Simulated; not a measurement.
# ZrSeS monolayer, Janus: optical mode 3 E to A' single part against strain, fitted and tested on a withheld row

System: ZrSeS monolayer, Janus, 1 Zr, 1 S and 1 Se in the cell.

Method: DFT PBEsol, scalar-relativistic, plane waves, PAW; PAW set soft_1. Settings shared by all rows: cutoff 420 eV. The width is clamped, so the contraction across the strain that a free sheet shows is left out. These are harmonic frequencies at zero temperature: anharmonic shifts, linewidths and thermal expansion are left out. The starting cell was built on a prototype and not taken from a measurement. The PAW files were made for PBE; the program adapts parts of them to the functional of the run, but their partial waves stay those of PBE, an approximation that was not tested in this session. Only the zone centre was solved, so an instability at another wavevector cannot show here. In a sheet the LO-TO splitting vanishes at the zone centre, so no such term is missing here.

Optical modes are counted from below at rest and tracked from member to member by their patterns, and modes that stay within 0.3 cm⁻¹ of each other stand once; the cell is clamped and the atoms are relaxed.

Results; the value marked ? is withheld:

```
strain (%)  optical mode 3 E to A' single part (cm⁻¹)
        -3                                     223.46
        -2                                     223.76
        -1                                     223.67
         0                                     223.06
         1                                     222.12
         2                                     220.86
         3                                          ?
         4                                     217.33
         5                                     215.17
```

Choose a law, fit it, and give the withheld optical mode 3 E to A' single part (strain = 3 %).

**Law.** A mode that keeps its pattern shifts smoothly with strain, linearly at first; a cubic holds the slope and its change. In symbols, ω = c0 + c1 x + c2 x² + c3 x³, x in %, with optical mode 3 E to A' single part in cm⁻¹.

**Fit.** Least squares on 8 rows gives c0 = 223.079, c1 = -0.75403, c2 = -0.19272 and c3 = 0.0054474.

```
strain (%)  computed      fit  computed − fit
        -3    223.46  223.460           0.000
        -2    223.76  223.773          -0.013
        -1    223.67  223.635           0.035
         0    223.06  223.079          -0.019
         1    222.12  222.138          -0.018
         2    220.86  220.844           0.016
         4    217.33  217.328           0.002
         5    215.17  215.172          -0.002
```

At zero strain the mode shifts by -0.754 cm⁻¹, or -0.338 %, for each percent of strain.

**Prediction.** At strain = 3 % the law predicts 219.230 cm⁻¹. The computed value is 219.24 cm⁻¹, 0.010 above the prediction (under 0.1 % of it). The row lies between fitted rows, so this is an interpolation. The miss is smaller than the rms residual of the fit, 0.017.

Measured cost of this study's runs, whether or not they are used above (PBEsol, ZrSeS, 3 atoms, cutoff 420 eV), all on 4 threads of Arm Neoverse V1, shared host:

| run | k-mesh | runs | wall time |
| --- | --- | --- | --- |
| cell relaxation | 6×6×1 | 1 | 12 s |
| cell relaxation | 9×9×1 | 1 | 21 s |
| cell relaxation | 12×12×1 | 2 | 12 to 26 s each |
| DFPT phonons | 12×12×1 | 9 | 83 s to 2.3 min each |
| relaxation of atoms | 12×12×1 | 8 | 51 to 64 s each |

[Logs are printed without paths, hosts, clocks, repeated set-up lines and the standing remarks that a program may print on its own settings, such as how far it seeks lower states.]

[Hosts, paths, dates, database ids (printed as entryN), source tags and the programs' standing remarks are cut or masked in the printed files.]
